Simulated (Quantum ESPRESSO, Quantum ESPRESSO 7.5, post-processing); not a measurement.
# 1T-CrSe2, 1 layer: vacuum convergence

Which setting serves for 1T-CrSe2, 1 layer? The runs below step through one kind of setting.

Main program and level: Quantum ESPRESSO 7.5; plane-wave DFT, PBE, SPMS norm-conserving pseudopotentials.

Report form: the programs' logs are mostly left out.

### 1. Set-up

The cell holds 3 atoms: 2 Se and 1 Cr. Its edges and angles: a = 3.210 Å, b = 3.210 Å, c = 27.269 Å, α = 90.0°, β = 90.0°, γ = 120.0°. It derives from CrSe2. Vacuum lies along c.

This sheet is a model structure: its symmetry is held, and its stability is not tested here.

### 2. Ground state: 24 Å of vacuum

The first run is the reference of the series.

File c0.in:

```
&control
  prefix = 'c0'
  outdir = './out'
  pseudo_dir = './pseudo'
  calculation = 'scf'
  tprnfor = .true.
/
&system
  ibrav = 0
  nat = 3
  ntyp = 2
  ecutwfc = 60
  ecutrho = 240
  occupations = 'smearing'
  smearing = 'fd'
  degauss = 0.004
  nspin = 2
  starting_magnetization(2) = 0.5
/
&electrons
  conv_thr = 1e-07
  mixing_beta = 0.4
  electron_maxstep = 120
  mixing_mode = 'local-TF'
/
ATOMIC_SPECIES
  Se  78.9710  34_Se_16_1.9_2.1_pbe_n_v1.0.upf
  Cr  51.9961  24_Cr_14_1.7_2.1_pbe_n_v1.0.upf
CELL_PARAMETERS angstrom
  3.21000000000000 0.00000000000000 0.00000000000000
  -1.60500000000000 2.77994154614805 0.00000000000000
  0.00000000000000 0.00000000000000 27.26872513374863
ATOMIC_POSITIONS crystal
  Se  0.666666666667 0.333333333333 0.440064577319
  Cr  0.000000000000 0.000000000000 0.500000000000
  Se  0.333333333333 0.666666666667 0.559935422681
K_POINTS automatic
  12 12 1 0 0 0
```

Launch:

```
$ OMP_NUM_THREADS=1 mpirun -n 4 pw.x -nk 4 -in c0.in > c0.out
```

Wall time 72 s (4 MPI ranks of Arm Neoverse V2, shared host); peak memory 0.8 GiB.

This step gave:

```
free energy             : -8605.3635 eV
energy at zero smearing : -8605.3504 eV
Fermi energy            : -0.9614 eV
magnetization           : 2.35 μB
absolute magnetization  : 2.95 μB
site moments            : -0.111, 2.382, -0.111 μB
```

The program's own clock; routines nest. Time by routine:

```
     routine  wall time (s)  calls
       PWSCF          71.53      1
   electrons          69.12      1
     c_bands          51.88     15
     cegterg          45.66    150
       h_psi          37.18    754
        fftw          34.88  23920
    vloc_psi          31.84    754
    sum_band           7.92     15
     mix_rho           6.94     15
        ffts           3.75   1636
      calbec           2.83    794
  add_vuspsi           2.62    754
h_psi:calbec           2.56    754
    v_of_rho           2.19     16
```

The run needed 15 iterations to bring the estimated error under 1e-07 Ry; the largest force on any atom, held or free, is 0.12 eV/Å. The cell keeps a moment of 2.4 μB.

### 3. Potential by pp.x

The vacuum level is read from the electrostatic potential (plot_num = 11), averaged over planes.

File c0.pot.in:

```
&inputpp
  prefix = 'c0'
  outdir = './out'
  filplot = 'c0.pot.dat'
  plot_num = 11
/
```

Launch:

```
$ OMP_NUM_THREADS=1 mpirun -n 4 pp.x -in c0.pot.in > c0.pot.out
```

Wall time 0.77 s (4 MPI ranks); peak memory 0.09 GiB; 2.8 s of CPU time.

This step gave:

| Property | Result |
| --- | --- |
| potential in the middle of the vacuum, over the Fermi level | 5.061 eV |

Electrostatic potential energy of an electron; zero at the Fermi level. The potential energy, planar mean by z:

z (Å), potential energy, planar mean (eV) and a bar from the least value:
```
        0        5.1 ##############################
        1        5.1 ##############################
        2        5.1 ##############################
        3        5.1 ##############################
        4        5.1 ##############################
        5        5.1 ##############################
        6        5.1 ##############################
        7        5.1 ##############################
        8        5.1 ##############################
        9        5.1 ##############################
       10        4.9 ##############################
       11        2.2 #########################
       12      -10.7 
       13       -5.1 ###########
       14      -10.3 #
       15       -9.5 ##
       16       -1.3 ##################
       17        4.7 #############################
       18        5.0 ##############################
       19        5.1 ##############################
       20        5.1 ##############################
       21        5.1 ##############################
       22        5.1 ##############################
       23        5.1 ##############################
       24        5.1 ##############################
       25        5.1 ##############################
       26        5.1 ##############################
       27        5.1 ##############################
```

Inside the slab this potential holds the local part of the pseudopotentials, which can be repulsive at the nuclei; only its value in the vacuum has a meaning of its own.

### 4. Self-consistent run: 18 Å of vacuum

c2.in, as its differences from the input of step 2:

```diff
@@ -1,3 +1,3 @@
 &control
-  prefix = 'c0'
+  prefix = 'c2'
   outdir = './out'
@@ -31,7 +31,7 @@
   -1.60500000000000 2.77994154614805 0.00000000000000
-  0.00000000000000 0.00000000000000 27.26872513374863
+  0.00000000000000 0.00000000000000 21.26872513374863
 ATOMIC_POSITIONS crystal
-  Se  0.666666666667 0.333333333333 0.440064577319
+  Se  0.666666666667 0.333333333333 0.423156533521
   Cr  0.000000000000 0.000000000000 0.500000000000
-  Se  0.333333333333 0.666666666667 0.559935422681
+  Se  0.333333333333 0.666666666667 0.576843466479
 K_POINTS automatic
```

Launch:

```
$ OMP_NUM_THREADS=1 mpirun -n 4 pw.x -nk 4 -in c2.in > c2.out
```

Elapsed: 50 s, on 4 MPI ranks; peak memory 0.66 GiB.

This step gave:

```
energy at zero smearing : -8605.3505 eV
Fermi energy            : 0.195 eV
absolute magnetization  : 2.96 μB
site moments            : -0.1114, 2.383, -0.1114 μB
```

The program's own clock; routines nest. Time by routine:

```
     routine  wall time (s)  calls
       PWSCF          49.24      1
   electrons          47.31      1
     c_bands             36     13
     cegterg          31.84    130
       h_psi          26.03    693
        fftw          24.51  21058
    vloc_psi          22.33    693
    sum_band            5.4     13
     mix_rho           4.24     13
        ffts           2.41   1236
      calbec           1.98    733
  add_vuspsi           1.82    693
h_psi:calbec           1.78    693
    v_of_rho           1.57     14
```

### 5. Potential by pp.x

File c2.pot.in:

```
&inputpp
  prefix = 'c2'
  outdir = './out'
  filplot = 'c2.pot.dat'
  plot_num = 11
/
```

Launch:

```
$ OMP_NUM_THREADS=1 mpirun -n 4 pp.x -in c2.pot.in > c2.pot.out
```

Run time: 0.74 s. Hardware: 4 MPI ranks; peak memory 0.11 GiB; 2.7 s of CPU time.

Counted from each run's own zero (the Fermi level), the vacuum level differs from the first run's by -0 meV.

### 6. SCF with pw.x: 14 Å of vacuum

c4.in, as its differences from the input of step 4:

```diff
@@ -1,3 +1,3 @@
 &control
-  prefix = 'c2'
+  prefix = 'c4'
   outdir = './out'
@@ -31,7 +31,7 @@
   -1.60500000000000 2.77994154614805 0.00000000000000
-  0.00000000000000 0.00000000000000 21.26872513374863
+  0.00000000000000 0.00000000000000 17.26872513374863
 ATOMIC_POSITIONS crystal
-  Se  0.666666666667 0.333333333333 0.423156533521
+  Se  0.666666666667 0.333333333333 0.405357080258
   Cr  0.000000000000 0.000000000000 0.500000000000
-  Se  0.333333333333 0.666666666667 0.576843466479
+  Se  0.333333333333 0.666666666667 0.594642919742
 K_POINTS automatic
```

Launch:

```
$ OMP_NUM_THREADS=1 mpirun -n 4 pw.x -nk 4 -in c4.in > c4.out
```

Run time: 41 s. Hardware: 4 MPI ranks; peak memory 0.62 GiB.

Numbers from this step:

```
energy at zero smearing : -8605.3504 eV
Fermi energy            : 1.412 eV
```

The program's own clock; routines nest. Time by routine:

```
     routine  wall time (s)  calls
       PWSCF          40.63      1
   electrons          38.98      1
     c_bands          29.56     13
     cegterg          26.33    130
       h_psi          21.63    614
        fftw          20.69  20926
    vloc_psi          18.68    614
    sum_band           4.43     13
     mix_rho           3.58     13
        ffts           2.19   1178
      calbec           1.59    654
  add_vuspsi           1.45    614
h_psi:calbec           1.42    614
    v_of_rho           1.34     14
```

### 7. Potential by pp.x

File c4.pot.in:

```
&inputpp
  prefix = 'c4'
  outdir = './out'
  filplot = 'c4.pot.dat'
  plot_num = 11
/
```

Launch:

```
$ OMP_NUM_THREADS=1 mpirun -n 4 pp.x -in c4.pot.in > c4.pot.out
```

It took 0.71 s on 4 MPI ranks; peak memory 0.11 GiB; 2.5 s of CPU time.

Counted from each run's own zero (the Fermi level), the vacuum level differs from the first run's by -0 meV.

### 8. SCF with pw.x: 12 Å of vacuum

c6.in, as its differences from the input of step 6:

```diff
@@ -1,3 +1,3 @@
 &control
-  prefix = 'c4'
+  prefix = 'c6'
   outdir = './out'
@@ -31,7 +31,7 @@
   -1.60500000000000 2.77994154614805 0.00000000000000
-  0.00000000000000 0.00000000000000 17.26872513374863
+  0.00000000000000 0.00000000000000 15.26872513374863
 ATOMIC_POSITIONS crystal
-  Se  0.666666666667 0.333333333333 0.405357080258
+  Se  0.666666666667 0.333333333333 0.392960116018
   Cr  0.000000000000 0.000000000000 0.500000000000
-  Se  0.333333333333 0.666666666667 0.594642919742
+  Se  0.333333333333 0.666666666667 0.607039883982
 K_POINTS automatic
```

Launch:

```
$ OMP_NUM_THREADS=1 mpirun -n 4 pw.x -nk 4 -in c6.in > c6.out
```

It took 32 s on 4 MPI ranks; peak memory 0.52 GiB.

Read from the output:

* energy at zero smearing: -8605.3505 eV
* Fermi energy: 2.260 eV

The program's own clock; routines nest. Time by routine:

```
     routine  wall time (s)  calls
       PWSCF          31.76      1
   electrons          30.29      1
     c_bands           23.4     12
     cegterg          20.52    120
       h_psi          16.71    557
        fftw          15.65  19318
    vloc_psi          14.29    557
    sum_band           3.37     12
     mix_rho           2.41     12
        ffts           1.34   1037
      calbec           1.32    597
  add_vuspsi           1.18    557
h_psi:calbec           1.17    557
    init_run           1.08      1
```

### 9. Potential by pp.x

File c6.pot.in:

```
&inputpp
  prefix = 'c6'
  outdir = './out'
  filplot = 'c6.pot.dat'
  plot_num = 11
/
```

Launch:

```
$ OMP_NUM_THREADS=1 mpirun -n 4 pp.x -in c6.pot.in > c6.pot.out
```

Run time: 0.7 s. Hardware: 4 MPI ranks; peak memory 0.11 GiB.

Numbers from this step:

```
potential in the middle of the vacuum, over the Fermi level : 5.062 eV
```

Counted from each run's own zero (the Fermi level), the vacuum level differs from the first run's by +0 meV.

### 10. SCF with pw.x: 10 Å of vacuum

c8.in, as its differences from the input of step 8:

```diff
@@ -1,3 +1,3 @@
 &control
-  prefix = 'c6'
+  prefix = 'c8'
   outdir = './out'
@@ -31,7 +31,7 @@
   -1.60500000000000 2.77994154614805 0.00000000000000
-  0.00000000000000 0.00000000000000 15.26872513374863
+  0.00000000000000 0.00000000000000 13.26872513374863
 ATOMIC_POSITIONS crystal
-  Se  0.666666666667 0.333333333333 0.392960116018
+  Se  0.666666666667 0.333333333333 0.376825953481
   Cr  0.000000000000 0.000000000000 0.500000000000
-  Se  0.333333333333 0.666666666667 0.607039883982
+  Se  0.333333333333 0.666666666667 0.623174046519
 K_POINTS automatic
```

Launch:

```
$ OMP_NUM_THREADS=1 mpirun -n 4 pw.x -nk 4 -in c8.in > c8.out
```

Elapsed: 28 s, on 4 MPI ranks; peak memory 0.47 GiB; 1.8 min of CPU time.

Read from the output:

- free energy: -8605.3631 eV
- energy at zero smearing: -8605.3500 eV
- Fermi energy: 3.364 eV
- site moments: -0.1113, 2.383, -0.1113 μB

The program's own clock; routines nest. Time by routine:

```
     routine  wall time (s)  calls
       PWSCF          27.19      1
   electrons          25.89      1
     c_bands          20.15     12
     cegterg          17.51    120
       h_psi          14.27    499
        fftw          13.39  19170
    vloc_psi          12.21    499
    sum_band           2.87     12
     mix_rho            1.9     12
      calbec           1.13    539
        ffts           1.08    913
h_psi:calbec              1    499
  add_vuspsi              1    499
    init_run           0.95      1
```

### 11. Potential by pp.x

File c8.pot.in:

```
&inputpp
  prefix = 'c8'
  outdir = './out'
  filplot = 'c8.pot.dat'
  plot_num = 11
/
```

Launch:

```
$ OMP_NUM_THREADS=1 mpirun -n 4 pp.x -in c8.pot.in > c8.pot.out
```

The job ended after 0.69 s (4 MPI ranks; peak memory 0.11 GiB).

Read from the output:

| Item | Value |
| --- | --- |
| potential in the middle of the vacuum, over the Fermi level | 5.061 eV |

Counted from each run's own zero (the Fermi level), the vacuum level differs from the first run's by -1 meV.

### 12. Self-consistent run: 8 Å of vacuum

c10.in, as its differences from the input of step 10:

```diff
@@ -1,3 +1,3 @@
 &control
-  prefix = 'c8'
+  prefix = 'c10'
   outdir = './out'
@@ -31,7 +31,7 @@
   -1.60500000000000 2.77994154614805 0.00000000000000
-  0.00000000000000 0.00000000000000 13.26872513374863
+  0.00000000000000 0.00000000000000 11.26872513374863
 ATOMIC_POSITIONS crystal
-  Se  0.666666666667 0.333333333333 0.376825953481
+  Se  0.666666666667 0.333333333333 0.354964732259
   Cr  0.000000000000 0.000000000000 0.500000000000
-  Se  0.333333333333 0.666666666667 0.623174046519
+  Se  0.333333333333 0.666666666667 0.645035267741
 K_POINTS automatic
```

Launch:

```
$ OMP_NUM_THREADS=1 mpirun -n 4 pw.x -nk 4 -in c10.in > c10.out
```

Wall time 24 s (4 MPI ranks); peak memory 0.42 GiB; 96 s of CPU time.

This step gave:

```
free energy             : -8605.3626 eV
energy at zero smearing : -8605.3496 eV
Fermi energy            : 4.862 eV
absolute magnetization  : 2.95 μB
```

The program's own clock; routines nest. Time by routine:

```
     routine  wall time (s)  calls
       PWSCF           23.5      1
   electrons          22.34      1
     c_bands          17.59     12
     cegterg          15.31    120
       h_psi          12.63    446
        fftw          11.98  19210
    vloc_psi           10.9    446
    sum_band           2.53     12
     mix_rho           1.36     12
      calbec           0.95    486
    init_run           0.86      1
h_psi:calbec           0.84    446
  add_vuspsi           0.84    446
    v_of_rho           0.82     13
```

### 13. Electrostatic potential

File c10.pot.in:

```
&inputpp
  prefix = 'c10'
  outdir = './out'
  filplot = 'c10.pot.dat'
  plot_num = 11
/
```

Launch:

```
$ OMP_NUM_THREADS=1 mpirun -n 4 pp.x -in c10.pot.in > c10.pot.out
```

Elapsed: 0.68 s, on 4 MPI ranks; peak memory 0.11 GiB; 2.4 s of CPU time.

Numbers from this step:

* potential in the middle of the vacuum, over the Fermi level: 5.054 eV

Counted from each run's own zero (the Fermi level), the vacuum level differs from the first run's by -8 meV.

### 14. The series side by side

All levels:

```
         level  vacuum level over the Fermi level (eV)  its change from the first (meV)  energy from the first (meV an atom)  SCF iterations  wall time (s)  peak memory (GiB)  CPU time (s)
24 Å of vacuum                                   5.061                                0                                    0              15          72.05                0.8         287.9
18 Å of vacuum                                   5.061                         -0.08887                             -0.01034              13          49.77               0.66         198.8
14 Å of vacuum                                   5.061                          -0.3508                             0.004898              13          41.15               0.62         164.3
12 Å of vacuum                                   5.062                           0.4902                             -0.01177              12          32.29               0.52         128.8
10 Å of vacuum                                   5.061                          -0.5621                               0.1304              12          27.71               0.47         110.5
 8 Å of vacuum                                   5.054                           -7.889                               0.2861              12          24.02               0.42         95.79
```

### 15. Summary of results

```json
{
  "vacuum level over the Fermi level, 24 Å of vacuum": "5.061 eV",
  "cheapest step of the main series that, with all steps before it, keeps the vacuum level within 20 meV of the first": "8 Å of vacuum: -8 meV, 96 s of CPU time against 4.8 min",
  "setting with the largest shift of the level": "8 Å of vacuum: -8 meV"
}
```

In words: The cheapest step of the main series that, with all steps before it, keeps the vacuum level within 20 meV of the first is 8 Å of vacuum: -8 meV, 96 s of CPU time against 4.8 min. Over the series the energy moves by up to 0.286 meV an atom and the vacuum level by up to 8 meV. The level is read in the middle of the vacuum, where a short gap still holds the tails of both faces. The times come from a shared host and are rough. Peak memory is sampled during the run and can miss the peak. The geometry is as built, not relaxed.

[Logs are printed without paths, hosts, clocks, repeated set-up lines and the standing remarks that a program may print on its own settings, such as how far it seeks lower states.]

[Hosts, paths, dates, database ids (printed as entryN), source tags and the programs' standing remarks are cut or masked in the printed files.]

[Maps of the electrostatic potential energy from the unnamed code leave out the sawtooth potential of an applied field or a dipole correction, so their vacuum need not be flat; planar profiles and work functions include it.]
